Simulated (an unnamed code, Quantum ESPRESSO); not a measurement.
# The work function of Fe(100), 5 layers, one monolayer of Si on bridge sites, level by level, part 2 of 8

How much energy does it take to lift an electron out of Fe(100), 5 layers, one monolayer of Si on bridge sites, and how far do the settings matter?

Quantum ESPRESSO 7.5; plane-wave DFT, PBE, GBRV ultrasoft pseudopotentials; geometry and cross-check by the unnamed code with PAW datasets.

So far. Step 2 (Relaxation with the unnamed code): The relaxation lowers the energy by 7 meV an atom. Held were the atoms numbered 1, 2 and 3; the forces quoted are those on the free ones.

## (3) Ground state

A dipole correction (tefield, dipfield, eamp = 0) lets each face keep its own vacuum level; its ramp sits in the vacuum at emaxpos, and symmetry is switched off.

Level of this step: plane-wave DFT, PBE, GBRV ultrasoft pseudopotentials (Quantum ESPRESSO 7.5).

scf.in reads:

```
&control
  prefix = 'scf'
  outdir = './out'
  pseudo_dir = './pseudo'
  calculation = 'scf'
  tprnfor = .true.
  tefield = .true.
  dipfield = .true.
/
&system
  ibrav = 0
  nat = 6
  ntyp = 2
  ecutwfc = 40
  ecutrho = 200
  occupations = 'smearing'
  smearing = 'mv'
  degauss = 0.02
  edir = 3
  emaxpos = 0.97
  eopreg = 0.04
  eamp = 0.0
  nspin = 2
  starting_magnetization(1) = 0.42
/
&electrons
  conv_thr = 1e-07
  mixing_beta = 0.4
  electron_maxstep = 120
  mixing_mode = 'local-TF'
/
ATOMIC_SPECIES
  Fe  55.8450  fe_pbe_v1.5.uspp.F.UPF
  Si  28.0850  si_pbe_v1.uspp.F.UPF
CELL_PARAMETERS angstrom
  2.87000000000000 0.00000000000000 0.00000000000000
  0.00000000000000 2.87000000000000 0.00000000000000
  0.00000000000000 0.00000000000000 24.74000000000000
ATOMIC_POSITIONS crystal
  Fe  0.000000000000 0.000000000000 0.335489086500
  Fe  0.500000000000 0.500000000000 0.393492320100
  Fe  0.000000000000 0.000000000000 0.451495553800
  Fe  0.500000000000 0.500000000000 0.509342564526
  Fe  0.000000000000 0.000000000000 0.561985071630
  Si  0.500000000000 0.000000000000 0.636702872889
K_POINTS automatic
  8 8 1 0 0 0
```

Command:

```console
> OMP_NUM_THREADS=1 mpirun -n 4 pw.x -nk 4 -in scf.in > scf.out
```

What it wrote:

```text
Program PWSCF v.7.5 starts
[citation notice left out]

     Parallel version (MPI & OpenMP), running on       4 processor cores
     Number of MPI processes:                 4
     Threads/MPI process:                     1

     MPI processes distributed on     1 nodes
[...]
Current dimensions of program PWSCF are:
     Max number of different atomic species (ntypx) = 10
     Max number of k-points (npk) =  40000
     Max angular momentum in pseudopotentials (lmaxx) =  4
     Presently no symmetry can be used with electric field

     K-points division:     npool     =       4
     Subspace diagonalization in iterative solution of the eigenvalue problem:
     a serial algorithm will be used

     G-vector sticks info
     --------------------
     sticks:   dense  smooth     PW     G-vecs:    dense   smooth      PW
     Sum         481     373    121                65675    46969    8483

     Using Slab Decomposition

     bravais-lattice index     =            0
     lattice parameter (alat)  =       5.4235  a.u.
     unit-cell volume          =    1375.1817 (a.u.)^3
     number of atoms/cell      =            6
     number of atomic types    =            2
     number of electrons       =        84.00
     number of Kohn-Sham states=           50
     kinetic-energy cutoff     =      40.0000  Ry
     charge density cutoff     =     200.0000  Ry
     scf convergence threshold =      1.0E-07
     mixing beta               =       0.4000
     number of iterations used =            8  local-TF  mixing
     Exchange-correlation= SLA  PW   PBE  PBE
                           (   1   4   3   4   0   0   0)

     celldm(1)=   5.423514  celldm(2)=   0.000000  celldm(3)=   0.000000
     celldm(4)=   0.000000  celldm(5)=   0.000000  celldm(6)=   0.000000

     crystal axes: (cart. coord. in units of alat)
               a(1) = (   1.000000   0.000000   0.000000 )
               a(2) = (   0.000000   1.000000   0.000000 )
               a(3) = (   0.000000   0.000000   8.620209 )

     reciprocal axes: (cart. coord. in units 2 pi/alat)
               b(1) = (  1.000000  0.000000  0.000000 )
               b(2) = (  0.000000  1.000000  0.000000 )
               b(3) = (  0.000000  0.000000  0.116006 )

     PseudoPot. # 1 for Fe read from file:
     ./pseudo/fe_pbe_v1.5.uspp.F.UPF
     Pseudo is Ultrasoft + core correction, Zval = 16.0
     Generated by new atomic code, or converted to UPF format
     Using radial grid of  861 points,  6 beta functions with:
                l(1) =   0
                l(2) =   0
                l(3) =   1
                l(4) =   1
                l(5) =   2
                l(6) =   2
     Q(r) pseudized with  8 coefficients,  rinner =    1.000   1.000   1.000
                                                       1.000   1.000

     PseudoPot. # 2 for Si read from file:
     ./pseudo/si_pbe_v1.uspp.F.UPF
     Pseudo is Ultrasoft + core correction, Zval =  4.0
     Generated by new atomic code, or converted to UPF format
     Using radial grid of  899 points,  6 beta functions with:
                l(1) =   0
                l(2) =   0
                l(3) =   1
                l(4) =   1
                l(5) =   2
                l(6) =   2
     Q(r) pseudized with  8 coefficients,  rinner =    0.900   0.900   0.900
                                                       0.900   0.900

     atomic species   valence    mass     pseudopotential
     Fe               16.00    55.84500     Fe( 1.00)
     Si                4.00    28.08500     Si( 1.00)

     Starting magnetic structure
     atomic species   magnetization
     Fe              0.420
     Si              0.000

     No symmetry found

   Cartesian axes

     site n.     atom                  positions (alat units)
         1        Fe     tau(   1) = (   0.0000000   0.0000000   2.8919861  )
         2        Fe     tau(   2) = (   0.5000000   0.5000000   3.3919861  )
         3        Fe     tau(   3) = (   0.0000000   0.0000000   3.8919861  )
         4        Fe     tau(   4) = (   0.5000000   0.5000000   4.3906394  )
         5        Fe     tau(   5) = (   0.0000000   0.0000000   4.8444288  )
         6        Si     tau(   6) = (   0.5000000   0.0000000   5.4885119  )

     number of k points=    34  Marzari-Vanderbilt smearing, width (Ry)=  0.0200
                       cart. coord. in units 2pi/alat
        k(    1) = (   0.0000000   0.0000000   0.0000000), wk =   0.0156250
        k(    2) = (   0.0000000   0.1250000   0.0000000), wk =   0.0312500
        k(    3) = (   0.0000000   0.2500000   0.0000000), wk =   0.0312500
        k(    4) = (   0.0000000   0.3750000   0.0000000), wk =   0.0312500
        k(    5) = (   0.0000000  -0.5000000   0.0000000), wk =   0.0156250
        k(    6) = (   0.1250000   0.0000000   0.0000000), wk =   0.0312500
        k(    7) = (   0.1250000   0.1250000   0.0000000), wk =   0.0312500
        k(    8) = (   0.1250000   0.2500000   0.0000000), wk =   0.0312500
        k(    9) = (   0.1250000   0.3750000   0.0000000), wk =   0.0312500
        k(   10) = (   0.1250000  -0.5000000   0.0000000), wk =   0.0312500
[...]
k(   34) = (  -0.5000000  -0.5000000   0.0000000), wk =   0.0156250

     Dense  grid:    65675 G-vectors     FFT dimensions: (  25,  25, 216)

     Smooth grid:    46969 G-vectors     FFT dimensions: (  24,  24, 192)

     Check: negative core charge=   -0.000028
     Generating pointlists ...
     new r_m :   0.3363 (alat units)  1.8242 (a.u.) for type    1
     new r_m :   0.3363 (alat units)  1.8242 (a.u.) for type    2

     Initial potential from superposition of free atoms

     starting charge      78.9993, renormalised to      84.0000

     negative rho (up, down):  3.672E-04 2.186E-04

     Adding external electric field

     Computed dipole along edir(3) :
        Dipole               -2.1996 Ry au,         -5.5909 Debye
        Dipole field         -0.0201 Ry au,

        Potential amp.        1.8043 Ry
        Total length         44.8818 bohr

     Adding external electric field

     Computed dipole along edir(3) :
        Dipole               -2.1996 Ry au,         -5.5909 Debye
        Dipole field         -0.0201 Ry au,

        Potential amp.        1.8043 Ry
        Total length         44.8818 bohr

     Starting wfcs are   69 randomized atomic wfcs

[...]
Dipole               -0.1114 Ry au,         -0.2831 Debye
[...]
total energy              =   -1261.14165237 Ry
     estimated scf accuracy    <       0.00001035 Ry

     total magnetization       =    12.01 Bohr mag/cell
     absolute magnetization    =    12.82 Bohr mag/cell

     iteration # 86     ecut=    40.00 Ry     beta= 0.40
[...]
negative rho (up, down):  5.576E-04 1.049E-03

[...]
Dipole               -0.1113 Ry au,         -0.2829 Debye
[...]
Dipole               -0.1113 Ry au,         -0.2829 Debye
[...]
total energy              =   -1261.14165251 Ry
     estimated scf accuracy    <       0.00000026 Ry

     total magnetization       =    12.01 Bohr mag/cell
     absolute magnetization    =    12.82 Bohr mag/cell

     iteration # 87     ecut=    40.00 Ry     beta= 0.40
[...]
negative rho (up, down):  5.415E-04 1.035E-03

[...]
Dipole               -0.1111 Ry au,         -0.2824 Debye
[...]
Dipole               -0.1111 Ry au,         -0.2824 Debye
[...]
total energy              =   -1261.14165254 Ry
     estimated scf accuracy    <       0.00000014 Ry

     total magnetization       =    12.01 Bohr mag/cell
     absolute magnetization    =    12.82 Bohr mag/cell

     iteration # 88     ecut=    40.00 Ry     beta= 0.40
[...]
negative rho (up, down):  5.273E-04 1.020E-03

[...]
Dipole               -0.1101 Ry au,         -0.2797 Debye
[...]
Dipole               -0.1101 Ry au,         -0.2797 Debye
[...]
Magnetic moment per site  (integrated on atomic sphere of radius R)
     atom   1 (R=0.336)  charge= 13.9729  magn=  2.9727
     atom   2 (R=0.336)  charge= 14.0945  magn=  2.4421
     atom   3 (R=0.336)  charge= 14.0860  magn=  2.5217
     atom   4 (R=0.336)  charge= 14.1230  magn=  2.2756
     atom   5 (R=0.336)  charge= 14.1584  magn=  1.8355
     atom   6 (R=0.336)  charge=  1.6454  magn= -0.0431

[...]
End of self-consistent calculation

 ------ SPIN UP ------------

          k = 0.0000 0.0000 0.0000 (  5919 PWs)   bands (ev):

   -85.8997 -85.2774 -85.1110 -85.0421 -84.6969 -52.0559 -51.8621 -51.8530
   -51.3397 -51.3265 -51.3141 -51.1310 -51.1263 -51.1161 -51.0735 -51.0620
   -51.0535 -50.7902 -50.7177 -50.6499  -6.8629  -4.7893  -3.1996  -1.6594
    -1.6084  -1.5294  -1.1479  -1.0117  -0.1193   0.3695   0.3718   0.5957
     0.6695   0.6785   0.9318   0.9407   0.9460   0.9953   1.0153   1.3738
     1.5737   1.6825   1.7132   1.7439   2.0109   2.3500   2.5023   2.5226
     2.9238   3.0495

          k = 0.0000 0.1250 0.0000 (  5931 PWs)   bands (ev):

   -85.8989 -85.2755 -85.1112 -85.0413 -84.6970 -52.0560 -51.8613 -51.8607
   -51.3448 -51.3381 -51.3082 -51.1361 -51.1273 -51.1175 -51.0719 -51.0627
   -51.0579 -50.7955 -50.7139 -50.6524  -6.6064  -4.4935  -2.9550  -1.5310
    -1.5006  -1.3889  -1.1460  -0.8451  -0.0866   0.2554   0.2728   0.3895
     0.5276   0.6028   0.7706   1.0043   1.0781   1.1990   1.2479   1.2817
     1.4296   1.6122   1.8378   1.9957   2.0227   2.1972   2.3210   2.6415
     2.9073   3.1765

          k = 0.0000 0.2500 0.0000 (  5891 PWs)   bands (ev):

   -85.8971 -85.2709 -85.1118 -85.0393 -84.6973 -52.0562 -51.8812 -51.8572
   -51.3638 -51.3587 -51.2928 -51.1541 -51.1319 -51.1146 -51.0729 -51.0657
   -51.0635 -50.8065 -50.7059 -50.6587  -5.8626  -3.6645  -2.3707  -1.3857
    -1.2877  -1.1463  -1.0292  -0.3930  -0.0172   0.0563   0.1087   0.3088
     0.4409   0.5412   0.5583   0.8883   1.2012   1.3056   1.3273   1.3872
     1.5999   1.6576   1.7629   1.9009   2.1524   2.1870   2.2381   2.7360
     2.9923   3.5778

          k = 0.0000 0.3750 0.0000 (  5869 PWs)   bands (ev):

   -85.8952 -85.2662 -85.1125 -85.0373 -84.6976 -52.0565 -51.9009 -51.8537
   -51.3867 -51.3745 -51.2751 -51.1740 -51.1402 -51.1051 -51.0889 -51.0650
   -51.0627 -50.8151 -50.6993 -50.6652  -4.7531  -2.5461  -1.9572  -1.4700
    -1.1895  -0.9636  -0.6728  -0.3049  -0.2716  -0.1758   0.1493   0.2296
     0.3744   0.4131   0.8344   1.0838   1.0846   1.3181   1.3306   1.4466
     1.5962   1.8358   1.9052   2.1874   2.1880   2.3493   2.6404   2.8500
     2.8771   3.0521

          k = 0.0000-0.5000 0.0000 (  5878 PWs)   bands (ev):

   -85.8945 -85.2642 -85.1128 -85.0364 -84.6978 -52.0567 -51.9089 -51.8523
   -51.3957 -51.3813 -51.2666 -51.1820 -51.1452 -51.1051 -51.0890 -51.0681
   -51.0619 -50.8181 -50.6968 -50.6679  -3.9499  -1.8970  -1.7684  -1.6588
    -1.3736  -1.1967  -0.7540  -0.3649  -0.2678  -0.1068   0.0698   0.1661
     0.2905   0.5961   0.5989   1.0013   1.3404   1.3451   1.3829   1.5298
     1.7974   1.9970   2.0005   2.2100   2.4074   2.9059   2.9517   3.0853
     3.1692   3.3882

          k = 0.1250 0.0000 0.0000 (  5931 PWs)   bands (ev):

   -85.8989 -85.2755 -85.1112 -85.0413 -84.6970 -52.0560 -51.8704 -51.8515
   -51.3446 -51.3261 -51.3207 -51.1328 -51.1318 -51.1130 -51.0730 -51.0664
   -51.0539 -50.7941 -50.7138 -50.6564  -6.6002  -4.4951  -2.9537  -1.5395
    -1.4693  -1.4059  -1.0111  -0.9558  -0.1441   0.2577   0.2662   0.3824
     0.4787   0.6056   0.7713   0.8860   1.0739   1.2621   1.2622   1.2872
     1.4755   1.6968   1.8071   1.9571   2.0448   2.1983   2.2808   2.6644
     2.9020   3.1923

[...]
the Fermi energy is     3.0139 ev

!    total energy              =   -1261.14165258 Ry
     estimated scf accuracy    <       0.00000004 Ry
     smearing contrib. (-TS)   =       0.00276176 Ry
     internal energy E=F+TS    =   -1261.14441434 Ry

     The total energy is F=E-TS. E is the sum of the following terms:
     one-electron contribution =  -11913.04842147 Ry
     hartree contribution      =    5961.33808387 Ry
     xc contribution           =    -150.20854643 Ry
     ewald contribution        =    4840.77435901 Ry
     electric field correction =       0.00011068 Ry

     total magnetization       =    12.01 Bohr mag/cell
     absolute magnetization    =    12.82 Bohr mag/cell

     convergence has been achieved in  88 iterations

     negative rho (up, down):  5.273E-04 1.020E-03

     Forces acting on atoms (cartesian axes, Ry/au):

     atom    1 type  1   force =     0.00000006   -0.00000064    0.01684326
     atom    2 type  1   force =     0.00000004   -0.00000003   -0.01415316
     atom    3 type  1   force =    -0.00000004    0.00000011   -0.00520846
     atom    4 type  1   force =    -0.00000002    0.00000014   -0.00311417
     atom    5 type  1   force =    -0.00000009    0.00000034    0.00287336
     atom    6 type  2   force =     0.00000004    0.00000007    0.00275917

     Total force =     0.023167     Total SCF correction =     0.001143

[...]
=------------------------------------------------------------------------------=
   JOB DONE.
=------------------------------------------------------------------------------=
[key lines of the parts left out:]
Dipole field         -0.0010 Ry au,
```

Read from the output:

- free energy: -17158.7063 eV
- Fermi energy: 3.014 eV
- magnetization: 12.01 μB
- absolute magnetization: 12.82 μB
- dipole along the normal: -0.05823 e·Å
- site moments: 2.973, 2.442, 2.522, 2.276, 1.835, -0.0431 μB

The run needed 88 iterations to bring the estimated error under 1e-07 Ry; the largest force on any atom, held or free, is 0.43 eV/Å. The cell keeps a moment of 12.0 μB.

## (4) Potential by pp.x

The vacuum level is read from the electrostatic potential (plot_num = 11), averaged over planes.

pot.in reads:

```
&inputpp
  prefix = 'scf'
  outdir = './out'
  filplot = 'pot.dat'
  plot_num = 11
/
```

Command:

```console
> OMP_NUM_THREADS=1 mpirun -n 4 pp.x -in pot.in > pot.out
```

What it wrote:

```text
[banner, memory and clock lines left out]
Program POST-PROC v.7.5 starts

          URL

     ./out/scf.save/

     IMPORTANT: XC functional enforced from input :
     Exchange-correlation= PBE
                           (   1   4   3   4   0   0   0)
     Any further DFT definition will be discarded
     Please, verify this is what you really want

     Check: negative core charge=   -0.000028

     negative rho (up, down):  5.273E-04 1.020E-03

     Adding external electric field

     Computed dipole along edir(3) :
        Dipole               -0.1101 Ry au,         -0.2797 Debye
        Dipole field         -0.0010 Ry au,

        Potential amp.        0.0903 Ry
        Total length         44.8818 bohr

     Adding external electric field

     Computed dipole along edir(3) :
        Dipole               -0.1101 Ry au,         -0.2797 Debye
        Dipole field         -0.0010 Ry au,

        Potential amp.        0.0903 Ry
        Total length         44.8818 bohr

     Calling punch_plot, plot_num =  11

     Adding external electric field

     Computed dipole along edir(3) :
        Dipole               -0.1101 Ry au,         -0.2797 Debye
        Dipole field         -0.0010 Ry au,

        Potential amp.        0.0903 Ry
        Total length         44.8818 bohr

     Writing data to file  pot.dat
     Message from routine chdens:
     namelist plot not found or invalid, exiting
```

This step gave:

```
work function of the upper face                                       : 5.117 eV
slope of the potential above                                          : 1.07e-4 eV/Å
upper vacuum line continued to the top atoms, over the Fermi level    : 5.116 eV
work function of the lower face                                       : 3.837 eV
slope of the potential below                                          : -3.30e-4 eV/Å
lower vacuum line continued to the bottom atoms, over the Fermi level : 3.836 eV
```

The potential energy, planar mean oscillates, so the rows of the table below give means over windows of 1.49 Å about each position, cut where the curve ends. Its maxima inside the range that stand out by 2 % of the span (Å: eV): 9.0: -5.64, 10.4: -5.56, 11.9: -5.59, 13.3: -7.79, 14.8: -1.33, 22.7: 5.12. Its minima: 8.4: -16.8, 9.7: -16.9, 11.2: -16.7, 12.6: -17.0, 13.9: -16.8, 15.8: -12.2.

Electrostatic potential energy of an electron, with the sawtooth; zero at the Fermi level. Potential energy, planar mean against z; means over each step:

z (Å), potential energy, planar mean (eV) and a bar from the least value:
```
     0.74        3.9 ############################
     2.23        3.8 ############################
     3.72        3.8 ############################
     5.21        3.8 ############################
     6.70        2.7 ##########################
     8.19      -10.2 ###
     9.68      -11.0 #
    11.17      -11.0 #
    12.66      -11.6 
    14.15       -9.6 ####
    15.64       -8.0 ######
    17.13        2.9 ##########################
    18.62        5.1 ##############################
    20.11        5.1 ##############################
    21.60        5.1 ##############################
    23.09        5.1 ##############################
    24.58        4.8 #############################
```

Electrostatic potential energy in the ca plane at fractional y = 0.000, with atoms of Fe and Si within 0.2 Å of it. With pseudopotentials it is smooth inside the atoms' cores, unlike the true potential.

Ten even steps from '0' (-90 eV) to '9' (5 eV), each cell a mean:
```
98710279996102799840058999999999999999999999
99865689998657899975588877899999999999999999
99988999999989999998898644689999999999999999
99999999999999999999998522589999999999999999
99999999999999999999998533589999999999999999
99877899998778999987788766799999999999999999
99731489997314899852268888999999999999999999
98600069985001799820048999999999999999999999
```
Columns run along c (16.0 Å, from fractional 0.28 to 0.92 of the cell; values clipped at the 3rd and 97th percentile), rows up along a (2.9 Å). Atoms in or near the plane, at fractional coordinates: Fe at (0.34, 0.00), Fe at (0.45, 0.00), Fe at (0.56, 0.00), Si at (0.64, 0.50).

The vacuum is flat to 0.3 meV/Å, so its level is well defined. Inside the slab the curve depends on the local part of the pseudopotentials; only the vacuum level has a meaning of its own.

## (5) Planar and running averages

average.x takes the planar mean and smooths it over a window of one repeat.

avg.in reads:

```
1
pot.dat
1.0
690
3
2.7117569888
```

Command:

```console
> OMP_NUM_THREADS=1 average.x < avg.in > avg.out
```

What it wrote:

```text
[banner, memory and clock lines left out]
Program AVERAGE v.7.5 starts

          URL

     Reading header from file  pot.dat
     Reading data from file  pot.dat
     Output written to file avg.dat

[...]
```

This step gave:

* average.x's running mean inside the slab, on the run's own zero: -8.169 eV
* mean potential by an exact Fourier window inside the slab, on the run's own zero: -8.170 eV

The potential energy (planar mean) oscillates, so the rows of the table below give means over windows of 1.43 Å about each position, cut where the curve ends. Its maxima inside the range that stand out by 2 % of the span (Å: eV): 9.0: -5.60, 10.5: -5.52, 11.9: -5.57, 13.3: -7.73, 14.8: -1.33, 23.9: 5.12. Its minima: 8.3: -16.9, 9.7: -16.9, 11.2: -16.8, 12.6: -17.0, 13.9: -16.8, 15.7: -12.3.

Electrostatic potential energy of an electron, with the sawtooth; zero at the Fermi level; window 1.4350 Å. Potential energy against z; means over each step:

```csv
z (Å),planar mean (eV),running mean (eV)
0.71,3.87,3.93
2.15,3.84,3.84
3.58,3.84,3.84
5.01,3.81,3.80
6.44,3.23,2.90
7.87,-8.09,-6.93
9.30,-11.2,-11.2
10.73,-11.2,-11.2
12.16,-11.3,-11.4
13.59,-12.2,-11.7
15.02,-5.70,-6.95
16.45,-3.46,-3.19
17.88,4.80,4.58
19.31,5.11,5.10
20.74,5.12,5.12
22.17,5.12,5.12
23.60,5.07,5.00
```

Where the running mean is not flat inside, average.x's window, rounded to the grid, doesn't match the spacings there.

(Part 2 of 8 ends here.)

[Logs are printed without paths, hosts, clocks, repeated set-up lines and the standing remarks that a program may print on its own settings, such as how far it seeks lower states.]

[Hosts, paths, dates, database ids (printed as entryN), source tags and the programs' standing remarks are cut or masked in the printed files.]

[Maps of the electrostatic potential energy from the unnamed code leave out the sawtooth potential of an applied field or a dipole correction, so their vacuum need not be flat; planar profiles and work functions include it.]
